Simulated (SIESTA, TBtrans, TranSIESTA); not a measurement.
# Transport through W chain with one bond drawn out by 0.3 Å, first of a series, part 2 of 2

How does the conductance change along a series of junctions, the first being W chain with one bond drawn out by 0.3 Å? The current runs along the third cell vector; the first and last atoms are layers of the leads.

SIESTA 5.4.2, TranSIESTA 5.4.2 and TBtrans 5.4.2; PBE, numerical atomic orbitals (SZP), PseudoDojo norm-conserving files converted to PSML; Green functions with half-infinite leads (the session's first sound run).

So far, transmission at the Fermi level: step 4 (T(E) at 0 V, case stretch 0.3 Å) 5.08; step 6 (bias 0.5 V) 4.97. Also open channels of the lead: step 4 6.00.

### Step 8. T(E) at 0 V, case stretch 0.7 Å

This step: PBE, numerical atomic orbitals (SZP), PseudoDojo norm-conserving files converted to PSML; open system by non-equilibrium Green functions (TBtrans 5.4.2).

Input file TBT.fdf:

```
TS.Voltage 0 eV
%block TBT.k
  1 0 0 0.0
  0 1 0 0.0
  0 0 1 0.0
%endblock TBT.k
%block TBT.Contour.line
  from -2.0125 eV to 2.0125 eV
  delta 0.025 eV
  method mid-rule
%endblock TBT.Contour.line
TBT.T.Bulk true
TBT.DOS.Gf true
TBT.T.Eig 3
TBT.Elecs.Eta 0.0001 eV
TBT.DOS.A true
TBT.Current.Orb true
%include DEV.fdf
```

Launch:

```bash
$ OMP_NUM_THREADS=1 mpirun -n 4 tbtrans TBT.fdf > s1.tbt0.out
```

Run time: 1.3 s. Hardware: 4 MPI ranks of Arm Neoverse V2, shared host; peak memory 0.19 GiB.

The conductance is 2.79 G0, 0.55 times that of the case stretch 0.3 Å. The largest eigenchannels at the Fermi level pass 1.00, 0.46 and 0.46; of T(E_F) = 2.80, 0.87 runs in channels that were not listed.

### Step 9. The open system under bias, case stretch 0.7 Å, bias 0.5 V

This step: PBE, numerical atomic orbitals (SZP), PseudoDojo norm-conserving files converted to PSML; open system by non-equilibrium Green functions (TranSIESTA 5.4.2).

At this level the bias starts from its own zero-bias density: 0.5 V.

Input file DEV.fdf:

```
SystemLabel DEV
NumberOfAtoms 12
NumberOfSpecies 1
%block ChemicalSpeciesLabel
  1 74 W
%endblock ChemicalSpeciesLabel
LatticeConstant 1.0 Ang
%block LatticeVectors
  9.000000 0.000000 0.000000
  0.000000 9.000000 0.000000
  0.000000 0.000000 27.700000
%endblock LatticeVectors
AtomicCoordinatesFormat Ang
%block AtomicCoordinatesAndAtomicSpecies
  4.500000 4.500000 1.125000 1
  4.500000 4.500000 3.375000 1
  4.500000 4.500000 5.625000 1
  4.500000 4.500000 7.875000 1
  4.500000 4.500000 10.125000 1
  4.500000 4.500000 12.375000 1
  4.500000 4.500000 15.325000 1
  4.500000 4.500000 17.575000 1
  4.500000 4.500000 19.825000 1
  4.500000 4.500000 22.075000 1
  4.500000 4.500000 24.325000 1
  4.500000 4.500000 26.575000 1
%endblock AtomicCoordinatesAndAtomicSpecies
XC.Functional GGA
XC.Authors PBE
PAO.BasisSize SZP
PAO.EnergyShift 0.01 Ry
PAO.SplitNorm 0.15
Mesh.Cutoff 300 Ry
ElectronicTemperature 300 K
Spin non-polarized
MaxSCFIterations 120
SCF.MustConverge true
SCF.DM.Tolerance 0.002
SCF.H.Tolerance 0.03 eV
TS.SCF.DM.Tolerance 0.0001
TS.SCF.H.Tolerance 3.675e-04 Ry
SCF.Mixer.Method Pulay
SCF.Mixer.Weight 0.1
SCF.Mixer.History 4
WriteMullikenPop 1
%block kgrid.MonkhorstPack
  1 0 0 0.0
  0 1 0 0.0
  0 0 6 0.0
%endblock kgrid.MonkhorstPack
%block TS.Elecs
  Left
  Right
%endblock TS.Elecs
%block TS.Elec.Left
  HS ELEC.TSHS
  DM-init bulk
  chemical-potential Left
  semi-inf-direction -A3
  electrode-position 1
  bulk true
  Eta 0.0001 eV
  Out-of-core true
  tbt.Out-of-core false
%endblock TS.Elec.Left
%block TS.Elec.Right
  HS ELEC.TSHS
  DM-init bulk
  chemical-potential Right
  semi-inf-direction +A3
  electrode-position end -1
  bulk true
  Eta 0.0001 eV
  Out-of-core true
  tbt.Out-of-core false
%endblock TS.Elec.Right
%block TS.ChemPots
  Left
  Right
%endblock TS.ChemPots
%block TS.ChemPot.Left
  mu V/2
  contour.eq
    begin
      C-Left
      T-Left
    end
%endblock TS.ChemPot.Left
%block TS.Contour.C-Left
  part circle
  from -100.0 eV + V/2 to -10 kT + V/2
  points 40
  method g-legendre
%endblock TS.Contour.C-Left
%block TS.Contour.T-Left
  part tail
  from prev to inf
  points 10
  method g-fermi
%endblock TS.Contour.T-Left
%block TS.ChemPot.Right
  mu -V/2
  contour.eq
    begin
      C-Right
      T-Right
    end
%endblock TS.ChemPot.Right
%block TS.Contour.C-Right
  part circle
  from -100.0 eV - V/2 to -10 kT - V/2
  points 40
  method g-legendre
%endblock TS.Contour.C-Right
%block TS.Contour.T-Right
  part tail
  from prev to inf
  points 10
  method g-fermi
%endblock TS.Contour.T-Right
TS.Elecs.Neglect.Principal true
TS.Contours.Eq.Pole 2.5 eV
%block TS.Contours.nEq
  neq
%endblock TS.Contours.nEq
%block TS.Contour.nEq.neq
  part line
  from -|V|/2 - 5 kT to |V|/2 + 5 kT
  delta 0.02 eV
  method mid-rule
%endblock TS.Contour.nEq.neq
SaveElectrostaticPotential true
DM.UseSaveDM true
SolutionMethod transiesta
TS.Voltage 0.5 eV
TS.SCF.dQ.Converge false
TS.Contours.nEq.Eta 0.005 eV
```

Launch:

```bash
$ OMP_NUM_THREADS=1 mpirun -n 4 siesta DEV.fdf > s1.scf0.5.out
```

The job ended after 14 s (4 MPI ranks; peak memory 1 GiB).

The open region is not held to a fixed charge; it ends 0.016 electron under neutrality, which is small. Over a third of the bias falls in the electrode layers or within 2 Å of them; a longer scattering region was not tried.

### Step 10. Transmission and current under bias, case stretch 0.7 Å, bias 0.5 V

This step: PBE, numerical atomic orbitals (SZP), PseudoDojo norm-conserving files converted to PSML; open system by non-equilibrium Green functions (TBtrans 5.4.2).

TBT.fdf: that of step 8 with these lines changed.

```diff
@@ -1,2 +1,2 @@
-TS.Voltage 0 eV
+TS.Voltage 0.5 eV
 %block TBT.k
```

Launch:

```bash
$ OMP_NUM_THREADS=1 mpirun -n 4 tbtrans TBT.fdf > s1.tbt0.5.out
```

It took 1.3 s on 4 MPI ranks; peak memory 0.19 GiB.

The current is 104 μA for both spins, so I/V is 2.69 G0. TBtrans prints one spin, half of that. By hand: Landauer's sum over the window from -0.25 to 0.25 eV: T at five even points is 2.70, 2.73, 2.70, 2.66, 2.61, Simpson's rule gives a mean of 2.69, and I ≈ 77.48 µS × 2.69 × 0.5 V = 104 μA, with sharp Fermi edges.

### Step 11. T(E) at 0 V, case stretch 1.2 Å

Changed here: stretch 1.2 Å. The self-consistent run for this step, of the same form as before, is left out; it ended after 30 cycles with 0.035 electron out of balance.

TBT.fdf: that of step 10 with these lines changed.

```diff
@@ -1,2 +1,2 @@
-TS.Voltage 0.5 eV
+TS.Voltage 0 eV
 %block TBT.k
```

Launch:

```bash
$ OMP_NUM_THREADS=1 mpirun -n 4 tbtrans TBT.fdf > s2.tbt0.out
```

Elapsed: 1.3 s, on 4 MPI ranks; peak memory 0.2 GiB.

The conductance is 1.33 G0, 0.26 times that of the case stretch 0.3 Å. The largest eigenchannels at the Fermi level pass 0.98, 0.12 and 0.12; of T(E_F) = 1.33, 0.12 runs in channels that were not listed.

### Step 12. Self-consistent junction under bias, case stretch 1.2 Å, bias 0.5 V

This step: PBE, numerical atomic orbitals (SZP), PseudoDojo norm-conserving files converted to PSML; open system by non-equilibrium Green functions (TranSIESTA 5.4.2).

DEV.fdf: that of step 9 with these lines changed.

```diff
@@ -10,3 +10,3 @@
   0.000000 9.000000 0.000000
-  0.000000 0.000000 27.700000
+  0.000000 0.000000 28.200000
 %endblock LatticeVectors
@@ -20,8 +20,8 @@
   4.500000 4.500000 12.375000 1
-  4.500000 4.500000 15.325000 1
-  4.500000 4.500000 17.575000 1
-  4.500000 4.500000 19.825000 1
-  4.500000 4.500000 22.075000 1
-  4.500000 4.500000 24.325000 1
-  4.500000 4.500000 26.575000 1
+  4.500000 4.500000 15.825000 1
+  4.500000 4.500000 18.075000 1
+  4.500000 4.500000 20.325000 1
+  4.500000 4.500000 22.575000 1
+  4.500000 4.500000 24.825000 1
+  4.500000 4.500000 27.075000 1
 %endblock AtomicCoordinatesAndAtomicSpecies
```

Launch:

```bash
$ OMP_NUM_THREADS=1 mpirun -n 4 siesta DEV.fdf > s2.scf0.5.out
```

Wall time 17 s (4 MPI ranks); peak memory 1 GiB.

The open region is not held to a fixed charge; it ends 0.035 electron under neutrality, which can shift levels.

### Step 13. Transmission and current under bias, case stretch 1.2 Å, bias 0.5 V

This step: PBE, numerical atomic orbitals (SZP), PseudoDojo norm-conserving files converted to PSML; open system by non-equilibrium Green functions (TBtrans 5.4.2).

TBT.fdf: that of step 11 with these lines changed.

```diff
@@ -1,2 +1,2 @@
-TS.Voltage 0 eV
+TS.Voltage 0.5 eV
 %block TBT.k
```

Launch:

```bash
$ OMP_NUM_THREADS=1 mpirun -n 4 tbtrans TBT.fdf > s2.tbt0.5.out
```

Run time: 1.3 s. Hardware: 4 MPI ranks; peak memory 0.2 GiB.

The current is 50.6 μA for both spins, so I/V is 1.31 G0. TBtrans prints one spin, half of that. By hand: Landauer's sum over the window from -0.25 to 0.25 eV: T at five even points is 1.27, 1.30, 1.31, 1.32, 1.32, Simpson's rule gives a mean of 1.31, and I ≈ 77.48 µS × 1.31 × 0.5 V = 50.6 μA, with sharp Fermi edges.

### Step 14. T(E) at 0 V, case stretch 1.8 Å

Changed here: stretch 1.8 Å. The self-consistent run for this step, of the same form as before, is left out; it ended after 30 cycles with 0.047 electron out of balance.

TBT.fdf: that of step 13 with these lines changed.

```diff
@@ -1,2 +1,2 @@
-TS.Voltage 0.5 eV
+TS.Voltage 0 eV
 %block TBT.k
```

Launch:

```bash
$ OMP_NUM_THREADS=1 mpirun -n 4 tbtrans TBT.fdf > s3.tbt0.out
```

Run time: 1.3 s. Hardware: 4 MPI ranks; peak memory 0.21 GiB.

The conductance is 0.824 G0, 0.16 times that of the case stretch 0.3 Å. The largest eigenchannels at the Fermi level pass 0.79, 0.013 and 0.013. By hand: Mott's formula S = −(π²k²T/3e) d ln T/dE has the factor 7.33 µV/K × eV at 300 K; T(−0.05 eV) = 0.8165 and T(+0.05 eV) = 0.8309 give a slope of 0.175 per eV and S ≈ -1.29 µV/K, against -1.29 from the full integral.

### Step 15. The open system under bias, case stretch 1.8 Å, bias 0.5 V

This step: PBE, numerical atomic orbitals (SZP), PseudoDojo norm-conserving files converted to PSML; open system by non-equilibrium Green functions (TranSIESTA 5.4.2).

DEV.fdf: that of step 12 with these lines changed.

```diff
@@ -10,3 +10,3 @@
   0.000000 9.000000 0.000000
-  0.000000 0.000000 28.200000
+  0.000000 0.000000 28.800000
 %endblock LatticeVectors
@@ -20,8 +20,8 @@
   4.500000 4.500000 12.375000 1
-  4.500000 4.500000 15.825000 1
-  4.500000 4.500000 18.075000 1
-  4.500000 4.500000 20.325000 1
-  4.500000 4.500000 22.575000 1
-  4.500000 4.500000 24.825000 1
-  4.500000 4.500000 27.075000 1
+  4.500000 4.500000 16.425000 1
+  4.500000 4.500000 18.675000 1
+  4.500000 4.500000 20.925000 1
+  4.500000 4.500000 23.175000 1
+  4.500000 4.500000 25.425000 1
+  4.500000 4.500000 27.675000 1
 %endblock AtomicCoordinatesAndAtomicSpecies
```

Launch:

```bash
$ OMP_NUM_THREADS=1 mpirun -n 4 siesta DEV.fdf > s3.scf0.5.out
```

Run time: 21 s. Hardware: 4 MPI ranks; peak memory 1 GiB.

The open region is not held to a fixed charge; it ends 0.048 electron under neutrality, which can shift levels.

### Step 16. Transmission and current under bias, case stretch 1.8 Å, bias 0.5 V

This step: PBE, numerical atomic orbitals (SZP), PseudoDojo norm-conserving files converted to PSML; open system by non-equilibrium Green functions (TBtrans 5.4.2).

TBT.fdf: that of step 14 with these lines changed.

```diff
@@ -1,2 +1,2 @@
-TS.Voltage 0 eV
+TS.Voltage 0.5 eV
 %block TBT.k
```

Launch:

```bash
$ OMP_NUM_THREADS=1 mpirun -n 4 tbtrans TBT.fdf > s3.tbt0.5.out
```

Run time: 1.3 s. Hardware: 4 MPI ranks; peak memory 0.21 GiB.

The current is 31.9 μA for both spins, so I/V is 0.823 G0. TBtrans prints one spin, half of that. By hand: Landauer's sum over the window from -0.25 to 0.25 eV: T at five even points is 0.786, 0.805, 0.823, 0.841, 0.858, Simpson's rule gives a mean of 0.823, and I ≈ 77.48 µS × 0.823 × 0.5 V = 31.9 μA, with sharp Fermi edges.

### Step 17. Transmission at zero bias, case stretch 2.5 Å

Changed here: stretch 2.5 Å. The self-consistent run for this step, of the same form as before, is left out; it ended after 29 cycles with 0.057 electron out of balance.

TBT.fdf: that of step 16 with these lines changed.

```diff
@@ -1,2 +1,2 @@
-TS.Voltage 0.5 eV
+TS.Voltage 0 eV
 %block TBT.k
```

Launch:

```bash
$ OMP_NUM_THREADS=1 mpirun -n 4 tbtrans TBT.fdf > s4.tbt0.out
```

Elapsed: 1.2 s, on 4 MPI ranks; peak memory 0.21 GiB.

The conductance is 0.374 G0, 0.074 times that of the case stretch 0.3 Å. At the Fermi level one eigenchannel carries it, with T = 0.37. By hand: Mott's formula S = −(π²k²T/3e) d ln T/dE has the factor 7.33 µV/K × eV at 300 K; T(−0.05 eV) = 0.3671 and T(+0.05 eV) = 0.3800 give a slope of 0.345 per eV and S ≈ -2.53 µV/K, against -2.53 from the full integral.

### Step 18. Self-consistent junction under bias, case stretch 2.5 Å, bias 0.5 V

This step: PBE, numerical atomic orbitals (SZP), PseudoDojo norm-conserving files converted to PSML; open system by non-equilibrium Green functions (TranSIESTA 5.4.2).

DEV.fdf: that of step 15 with these lines changed.

```diff
@@ -10,3 +10,3 @@
   0.000000 9.000000 0.000000
-  0.000000 0.000000 28.800000
+  0.000000 0.000000 29.500000
 %endblock LatticeVectors
@@ -20,8 +20,8 @@
   4.500000 4.500000 12.375000 1
-  4.500000 4.500000 16.425000 1
-  4.500000 4.500000 18.675000 1
-  4.500000 4.500000 20.925000 1
-  4.500000 4.500000 23.175000 1
-  4.500000 4.500000 25.425000 1
-  4.500000 4.500000 27.675000 1
+  4.500000 4.500000 17.125000 1
+  4.500000 4.500000 19.375000 1
+  4.500000 4.500000 21.625000 1
+  4.500000 4.500000 23.875000 1
+  4.500000 4.500000 26.125000 1
+  4.500000 4.500000 28.375000 1
 %endblock AtomicCoordinatesAndAtomicSpecies
```

Launch:

```bash
$ OMP_NUM_THREADS=1 mpirun -n 4 siesta DEV.fdf > s4.scf0.5.out
```

Elapsed: 17 s, on 4 MPI ranks; peak memory 1 GiB.

The open region is not held to a fixed charge; it ends 0.058 electron under neutrality, which can shift levels.

### Step 19. Transmission and current under bias, case stretch 2.5 Å, bias 0.5 V

This step: PBE, numerical atomic orbitals (SZP), PseudoDojo norm-conserving files converted to PSML; open system by non-equilibrium Green functions (TBtrans 5.4.2).

TBT.fdf: that of step 17 with these lines changed.

```diff
@@ -1,2 +1,2 @@
-TS.Voltage 0 eV
+TS.Voltage 0.5 eV
 %block TBT.k
```

Launch:

```bash
$ OMP_NUM_THREADS=1 mpirun -n 4 tbtrans TBT.fdf > s4.tbt0.5.out
```

Run time: 1.2 s. Hardware: 4 MPI ranks; peak memory 0.22 GiB.

The current is 14.5 μA for both spins, so I/V is 0.374 G0. TBtrans prints one spin, half of that. By hand: Landauer's sum over the window from -0.25 to 0.25 eV: T at five even points is 0.343, 0.358, 0.374, 0.390, 0.406, Simpson's rule gives a mean of 0.374, and I ≈ 77.48 µS × 0.374 × 0.5 V = 14.5 μA, with sharp Fermi edges.

### Step 20. T(E) at 0 V, case stretch 3.2 Å

Changed here: stretch 3.2 Å. The self-consistent run for this step, of the same form as before, is left out; it ended after 30 cycles with 0.065 electron out of balance.

TBT.fdf: that of step 19 with these lines changed.

```diff
@@ -1,2 +1,2 @@
-TS.Voltage 0.5 eV
+TS.Voltage 0 eV
 %block TBT.k
```

Launch:

```bash
$ OMP_NUM_THREADS=1 mpirun -n 4 tbtrans TBT.fdf > s5.tbt0.out
```

Wall time 1.2 s (4 MPI ranks); peak memory 0.22 GiB.

The conductance is 0.0760 G0, 0.015 times that of the case stretch 0.3 Å. At the Fermi level one eigenchannel carries it, with T = 0.076. The thermopower is negative, since T(E) rises through the Fermi level. By hand: Mott's formula S = −(π²k²T/3e) d ln T/dE has the factor 7.33 µV/K × eV at 300 K; T(−0.05 eV) = 0.07461 and T(+0.05 eV) = 0.07736 give a slope of 0.362 per eV and S ≈ -2.65 µV/K, against -2.65 from the full integral.

### Step 21. Side by side

The series side by side:

```
         case  conductance (G₀)  thermopower (μV/K)
stretch 0.3 Å             5.082              0.2511
stretch 0.7 Å             2.794              0.6038
stretch 1.2 Å             1.333            -0.09240
stretch 1.8 Å            0.8237              -1.287
stretch 2.5 Å            0.3736              -2.528
stretch 3.2 Å           0.07599              -2.654
```

The runs together. Transmission against energy, zero at the Fermi level:

```
energy (eV)  stretch 0.3 Å  stretch 0.7 Å  stretch 1.2 Å  stretch 1.8 Å  stretch 2.5 Å  stretch 3.2 Å
    -2.0000           2.47           1.41          0.928          0.409          0.111         0.0176
    -1.7500           2.91           1.53           1.00          0.519          0.149         0.0241
    -1.5000           3.13           1.69           1.06          0.603          0.194         0.0348
    -1.2500           3.26           1.83           1.10          0.650          0.231         0.0445
    -1.0000           3.33           1.94           1.13          0.681          0.259         0.0518
    -0.7500           3.38           2.02           1.16          0.711          0.286         0.0577
    -0.5000           4.61           2.32           1.22          0.746          0.313         0.0634
    -0.2500           5.05           2.72           1.30          0.786          0.342         0.0694
    -0.0750           5.09           2.81           1.33          0.813          0.364         0.0739
     0.0000           5.08           2.80           1.33          0.824          0.374         0.0760
     0.2500           4.99           2.68           1.33          0.858          0.406         0.0831
     0.5000           4.85           2.57           1.32          0.890          0.439         0.0907
     0.7500           4.69           2.50           1.33          0.919          0.471         0.0983
     1.0000           4.56           2.48           1.33          0.943          0.500          0.106
     1.2500           4.46           2.48           1.34          0.962          0.526          0.112
     1.5000           4.35           2.49           1.32          0.972          0.546          0.117
     1.5500           4.33           2.49           1.31          0.973          0.549          0.118
     1.7500           4.08           2.36           1.21          0.964          0.557          0.120
     2.0000           1.63           1.15           1.01          0.948          0.559          0.119
```

### Step 22. Self-consistent junction under bias, case stretch 3.2 Å, bias 0.5 V

This step: PBE, numerical atomic orbitals (SZP), PseudoDojo norm-conserving files converted to PSML; open system by non-equilibrium Green functions (TranSIESTA 5.4.2).

DEV.fdf: that of step 18 with these lines changed.

```diff
@@ -10,3 +10,3 @@
   0.000000 9.000000 0.000000
-  0.000000 0.000000 29.500000
+  0.000000 0.000000 30.200000
 %endblock LatticeVectors
@@ -20,8 +20,8 @@
   4.500000 4.500000 12.375000 1
-  4.500000 4.500000 17.125000 1
-  4.500000 4.500000 19.375000 1
-  4.500000 4.500000 21.625000 1
-  4.500000 4.500000 23.875000 1
-  4.500000 4.500000 26.125000 1
-  4.500000 4.500000 28.375000 1
+  4.500000 4.500000 17.825000 1
+  4.500000 4.500000 20.075000 1
+  4.500000 4.500000 22.325000 1
+  4.500000 4.500000 24.575000 1
+  4.500000 4.500000 26.825000 1
+  4.500000 4.500000 29.075000 1
 %endblock AtomicCoordinatesAndAtomicSpecies
@@ -48,3 +48,3 @@
   0 1 0 0.0
-  0 0 6 0.0
+  0 0 5 0.0
 %endblock kgrid.MonkhorstPack
```

Launch:

```bash
$ OMP_NUM_THREADS=1 mpirun -n 4 siesta DEV.fdf > s5.scf0.5.out
```

Run time: 19 s. Hardware: 4 MPI ranks; peak memory 0.99 GiB.

The open region is not held to a fixed charge; it ends 0.065 electron under neutrality, which can shift levels.

### Step 23. Transmission and current under bias, case stretch 3.2 Å, bias 0.5 V

This step: PBE, numerical atomic orbitals (SZP), PseudoDojo norm-conserving files converted to PSML; open system by non-equilibrium Green functions (TBtrans 5.4.2).

TBT.fdf: that of step 20 with these lines changed.

```diff
@@ -1,2 +1,2 @@
-TS.Voltage 0 eV
+TS.Voltage 0.5 eV
 %block TBT.k
```

Launch:

```bash
$ OMP_NUM_THREADS=1 mpirun -n 4 tbtrans TBT.fdf > s5.tbt0.5.out
```

Run time: 1.2 s. Hardware: 4 MPI ranks; peak memory 0.22 GiB.

The current is 2.95 μA for both spins, so I/V is 0.0762 G0. TBtrans prints one spin, half of that. By hand: Landauer's sum over the window from -0.25 to 0.25 eV: T at five even points is 0.0696, 0.0728, 0.0761, 0.0796, 0.0832, Simpson's rule gives a mean of 0.0762, and I ≈ 77.48 µS × 0.0762 × 0.5 V = 2.95 μA, with sharp Fermi edges.

### Step 24. Trend over the series

This step: conductance over a series of junctions (SIESTA post-processed).

The members are gathered to read the trend.

The conductance by stretch:

```
stretch (Å)  conductance (G0 = 2e²/h, a cell)
       0.30                              5.08
       0.70                              2.79
       1.20                              1.33
       1.80                             0.824
       2.50                             0.374
       3.20                            0.0760
```

The thermopower by stretch:

```
stretch (Å)  thermopower (μV/K)
       0.30               0.251
       0.70               0.604
       1.20             -0.0924
       1.80               -1.29
       2.50               -2.53
       3.20               -2.65
```

### Step 25. What came out

```
conductance, stretch 0.3 Å : 5.08 G₀
conductance, stretch 3.2 Å : 0.0760 G₀
```

In words: The conductance goes from 5.08 to 0.0760 G0 as the stretch goes from 0.3 to 3.2 Å, falling at every step. In the case stretch 0.3 Å the junction passes 85 % of what the lead's channels allow. The geometry stands as built, unrelaxed; at zero bias the first case bears forces up to 0.97 eV/Å on atoms away from the electrode layers. No spin polarisation was allowed, although thin structures of W can carry moments. The gap nears the reach of the confined orbitals, which cut the vacuum tails short, so tunnelling comes out too weak there. The leads are evenly spaced chains of single atoms, an idealisation: real ones can dimerise or buckle, and some carry moments. Spin-orbit coupling is left out. Of the session's 31 records, 9 are not shown: repeated electrode runs and relaxations, cycles of the same form as earlier ones, some side tests of settings, or summaries that rest on unsound runs.

[Logs are printed without paths, hosts, clocks, repeated set-up lines and the standing remarks that a program may print on its own settings, such as how far it seeks lower states.]

[Hosts, paths, dates, database ids (printed as entryN), source tags and the programs' standing remarks are cut or masked in the printed files.]
